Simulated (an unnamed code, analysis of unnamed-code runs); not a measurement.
# Hole capture and emission times of carbon on a nitrogen site in AlN near a hole channel

Carbon is a common impurity in AlN, and on a nitrogen site it is an acceptor. If such an atom sits in an insulating AlN layer close to a hole channel, it can take a hole while the gate is under stress and return it afterwards. The trapped charge shifts the threshold voltage. Whether this appears as the slow drift of bias-temperature instability or as fast noise depends on two time constants, which we estimate here for one defect in the wurtzite crystal.

## Two curves and their crossing

Let x = Q/ΔQ measure the position on the straight line between the relaxed structures of the two charge states. The filled trap (charge 0) has its minimum at x = 0, the empty trap (charge −1) at x = 1. The first approximation is to take both energies as parabolas fixed by their end points:

E_A = λ_A(1 − x)²  (trap empty, hole in the channel)

E_B = λ_B x² + ΔE  (hole in the trap)

The offset ΔE is the energy of the channel's hole states less the trap level. A field F that pulls holes into the insulator lowers it over the distance d:

ΔE = ΔE₀ − eFd

The second approximation treats the nuclei classically, so that the charge moves only where the curves cross. With R = λ_B/λ_A, the condition E_A = E_B is a quadratic equation, whose root between the minima is

x* = [1 − √(1 − (1 − R)(1 − ΔE/λ_A))]/(1 − R)

The barriers for capture and emission are the heights of the crossing above the two minima:

E_c = λ_A(1 − x*)²

E_e = E_c − ΔE = λ_B x*²

For R → 1 the quadratic term vanishes, x* = (1 − ΔE/λ)/2, and Marcus's form follows:

E_c = (λ + ΔE)²/4λ

The third approximation is a single prefactor for both directions, as for a reservoir at one energy:

k = k₀ exp(−E/k_BT), k₀ = n v_th σ₀ exp(−d/x₀)

The capture rate divided by the emission rate at the same field is then exp(−ΔE/k_BT), as detailed balance requires. Emission needs no holes in the channel. For it, n stands for the density of states able to receive the hole, which is of similar order.

## The barriers

| quantity | symbol | value | unit | origin |
| --- | --- | --- | --- | --- |
| relaxation energy of charge −1 (trap empty): its energy on the structure of charge 0 over its own minimum | λ_A | 0.4106 | eV | computed [1] |
| relaxation energy of charge 0 (trap filled): its energy on the structure of charge −1 over its own minimum | λ_B | 0.2916 | eV | computed [1] |
| effective mode energy, mean of the two curves | ħω | 58.9 | meV | computed [1] |
| band gap of the host | E_g | 4.03 | eV | computed [1] |
| energy of the channel's hole states less the thermodynamic level, without field | ΔE_0 | 0.15 | eV | chosen condition |
| distance of the trap from the channel | d | 10 | Å | chosen condition |
| field in the insulator under stress, pulling holes in | F | 2 | MV/cm | chosen condition |
| temperature | T | 398 | K | chosen condition |
| hole density in the channel | n | 1.00×10¹⁹ | cm⁻³ | chosen condition |
| capture cross-section without barrier and distance | σ_0 | 1×10⁻¹⁵ | cm² | assumed, of atomic size |
| thermal velocity | v_th | 2.00×10⁷ | cm/s | assumed, typical of a channel |
| decay length of the tunnelling probability | x_0 | 1.5 | Å | assumed |
| level (0/−1) above the valence edge, corrected | ε | 0.9389 | eV | computed [1] |

[1] Computed: unnamed code, PBE single points on the straight line between two relaxed structures.

Constants: k_B = 8.6173×10⁻⁵ eV/K.

The chosen offset places the channel's hole states above the valence edge of AlN by

E_ch = ε + ΔE₀ = 0.9389 + 0.1500 = 1.09 eV

Whether a real channel material has its band there is not computed, and E_ch is only as good as ε. The gap in the table is that of the defect-free crystal. The level comes from the total energies of the two relaxed charge states, with a correction for the charged supercell that is larger than ΔE₀ itself. PBE understates the gap of AlN and tends to put such acceptor levels too close to the valence edge, so 1.09 eV is no guide for picking a channel material. The barriers below use the chosen ΔE₀ and do not depend on ε. The ratio of the curvatures is

R = 0.2916/0.4106 = 0.7102

Under stress, with 1 MV/cm × 1 Å = 0.01 eV,

ΔE = 0.1500 − 2 × 10 × 0.01 = −0.05000 eV

x* = [1 − √(1 − (1 − 0.7102)(1 + 0.05000/0.4106))]/(1 − 0.7102) = 0.6158

E_c = 0.4106 × (1 − 0.6158)² = 0.0606 eV

Marcus's form with the mean relaxation energy, 0.3511 eV, gives

E_c^M = (0.3511 − 0.05000)²/(4 × 0.3511) = 0.0646 eV

After the field is removed, ΔE = ΔE₀:

x*₀ = [1 − √(1 − (1 − 0.7102)(1 − 0.1500/0.4106))]/(1 − 0.7102) = 0.3335

E_e = 0.2916 × 0.3335² = 0.0324 eV

Without the field, capture would have to climb 0.0324 + 0.1500 = 0.1824 eV, so the stress removes about two thirds of the capture barrier.

## The times

k₀ = 1.00×10¹⁹ cm⁻³ × 2.00×10⁷ cm/s × 1×10⁻¹⁵ cm² × exp(−10/1.5) = 2.55×10⁸ s⁻¹

k_BT = 8.6173×10⁻⁵ eV/K × 398 K = 0.03430 eV

τ_c = exp(0.0606/0.03430)/(2.55×10⁸ s⁻¹) = 2.3×10⁻⁸ s

τ_e = exp(0.0324/0.03430)/(2.55×10⁸ s⁻¹) = 1.0×10⁻⁸ s

The classical treatment can be checked through the spread of the coordinate. In a harmonic well the mean potential energy is half the total energy, so zero-point motion gives the spread of a classical oscillator with the thermal energy

k_BT* = ½ħω coth(ħω/2k_BT) = (0.0589/2) × coth(0.0589/(2 × 0.03430)) = 0.0423 eV

Putting this in the exponents, with k₀ unchanged, reduces them by about a fifth. On this estimate nuclear tunnelling shortens the times by roughly 15 to 30 %, not by orders of magnitude.

## Are the curves parabolas?

Further PBE single points along the same line, which did not enter the parabolas, provide the test.

Computed points of the two curves, each over its own minimum (computed: unnamed code, PBE single points on the straight line between two relaxed structures):

| x | charge −1 (eV) | charge 0 (eV) |
| --- | --- | --- |
| −0.60 | 1.0252 | 0.1179 |
| −0.30 | 0.6853 | 0.0294 |
| 0 | 0.4106 | 0 |
| 0.33 | 0.1869 | 0.0340 |
| 0.67 | 0.0461 | 0.1364 |
| 1.00 | 0 | 0.2916 |
| 1.30 | 0.0389 | 0.4707 |
| 1.60 | 0.1578 | 0.6878 |

For the reference, cubic splines (not-a-knot) were drawn through the computed points of each curve, the filled curve was shifted by ΔE, and the crossing between the minima was located.

| quantity | by hand | reference | unit | hand value less reference |
| --- | --- | --- | --- | --- |
| capture barrier under stress: two parabolas against the computed curves | 0.0606 | 0.0640 (a) | eV | −0.0034 (−5.3 %) |
| capture barrier, Marcus's form | 0.0646 | 0.0640 (a) | eV | +6.0×10⁻⁴ (+0.9 %) |
| emission barrier without field | 0.0324 | 0.0348 (a) | eV | −0.0024 (−6.9 %) |

(a) Crossing of cubic splines (not-a-knot) through the computed points between the two minima.

Both two-parabola barriers are slightly low, and the table shows why. Near the stress crossing, at x = 0.67, the filled curve lies 5 to 6 meV above its parabola and the empty one about 1 meV. The slopes there are opposite and nearly equal in size, so the crossing rises by about half of each lift, or roughly 3 meV, which is the miss. Near the field-free crossing both curves are lifted by 2 to 3 meV, and the emission barrier rises by as much. The curves are stiffer near their minima than the end points suggest.

The closer hit of Marcus's form is a cancellation: averaging the relaxation energies raises the barrier by 0.0040 eV, about what the neglected anharmonicity would add. Each of these two effects alone changes the times by only about a tenth.

## What the times are worth

This test concerns only the shape of the PBE curves. Their scale is less certain. Semilocal functionals spread defect states too widely and tend to understate the distortion around a trapped hole; the ions beyond the supercell, left out here, would also add to both relaxation energies. By Marcus's form a barrier changes by about a quarter of the change in λ. If λ were 0.2 eV too small, which is a conjecture about size, the times would grow about fourfold. In the other direction, the straight line need not pass through the lowest crossing, so on given energy surfaces its barriers are upper bounds.

The offset is a choice, and for a given channel it moves with the trap level. Suppose the true level lay higher than ε by as much as ΔE₀, with the channel's band fixed. The field-free offset would then vanish, and by Marcus's form the emission barrier would rise to a quarter of the mean relaxation energy, 0.3511/4 = 0.0878 eV. Emission would take several times as long, and a larger error in the level would slow it further.

The prefactor matters as much, and it is assumed: a change of x₀ by a tenth alters the times by about a factor of two. Wurtzite AlN is also polar, and a built-in field in a thin layer can rival the stress field and remain when the gate is released. F must then be read as the total field.

With these choices, capture and emission both take some 10⁻⁸ s. Under stress the filled state is lower by only about 1.5 k_BT, so the trap is filled roughly four fifths of the time and keeps exchanging its hole. A trap with this offset would show as noise or fast hysteresis. Whether carbon beside a particular channel has such an offset, the PBE level cannot settle. A response time of seconds would need about 0.6 eV more barrier, which for emission a trap level well above the channel's hole states could supply, or a trap much farther from the channel. Real gate insulators are mostly amorphous or polycrystalline, and their spread of levels and relaxation energies stretches the response over many decades.

## Range of the formula

- **Offset and field.** The crossing lies between the minima for −λ_B < ΔE < λ_A. At this distance and with the chosen ΔE₀, the lower limit is reached near 4.4 MV/cm; a higher trap level beside the same channel would bring it to a weaker field. Beyond it the classical capture barrier rises again, and nuclear tunnelling takes over.
- **Temperature.** The classical rate needs k_BT well above ħω/2. At 398 K it is only slightly above; on cooling, tunnelling takes over and the rate of the downhill transition levels off, while the uphill one keeps falling.
- **Coupling.** The charge transfer must be slow compared with lattice vibration and relaxation, as it is here. For a trap almost touching the channel the two electronic states mix, and the motion becomes adiabatic on a lowered barrier.
- **Hole density.** In a strongly degenerate channel the single reservoir energy must be replaced by an integral over occupied and vacant states. With many traps, their own charge changes F, and the field must be found self-consistently.

Measured cost of this study's runs, whether or not they are used above (unnamed code), on shared hosts:

| run | level | formula | atoms | charge | k-mesh | cutoff | hardware | runs | wall time |
| --- | --- | --- | --- | --- | --- | --- | --- | --- | --- |
| relaxation of atoms | PBE, spin-polarised | Al48CN47 | 96 | 0 | 1×1×1 | 420 eV | 4 threads of Arm Neoverse V2 | 1 | 2.7 min |
| relaxation of atoms | PBE | Al48CN47 | 96 | -1 | 1×1×1 | 420 eV | 4 threads of Arm Neoverse V2 | 1 | 26 s |
| write-host-input (post-processing) | PBE | AlN | 4 | 0 | – | – | 4 threads of Arm Neoverse V2 | 1 | 0.23 s |
| relaxation of atoms | PBE | AlN | 48 | 0 | 1×1×2 | 420 eV | 4 threads of Arm Neoverse V2 | 1 | 4.3 s |
| SCF, from a saved state | PBE, spin-polarised | Al48CN47 | 96 | 0 | 1×1×1 | 420 eV | 4 threads of Arm Neoverse V2 | 8 | 9 to 25 s each |
| SCF, from a saved state | PBE | Al48CN47 | 96 | -1 | 1×1×1 | 420 eV | 4 threads of Arm Neoverse V2 | 8 | 7.4 to 8.7 s each |
| cell relaxation | PBE | AlN | 4 | 0 | 10×10×6 | 420 eV | 4 threads of Intel Xeon Platinum 8488C (Sapphire Rapids) | 1 | 2.6 s |
| DFPT phonons | PBE | AlN | 4 | 0 | 9×9×5 | 420 eV | 4 threads of Intel Xeon Platinum 8488C (Sapphire Rapids) | 1 | 15 s |
| relaxation of atoms | PBE | AlN | 96 | 0 | 1×1×1 | 500 eV | 4 threads of Intel Xeon Platinum 8488C (Sapphire Rapids) | 2 | 5.5 to 18 s each |
| relaxation of atoms | PBE | AlN | 24 | 0 | 2×2×1 | 500 eV | 4 threads of Intel Xeon Platinum 8488C (Sapphire Rapids) | 1 | 1.5 s |

Each time is that of one step. Some steps read the files of earlier runs, which need not all be listed here.
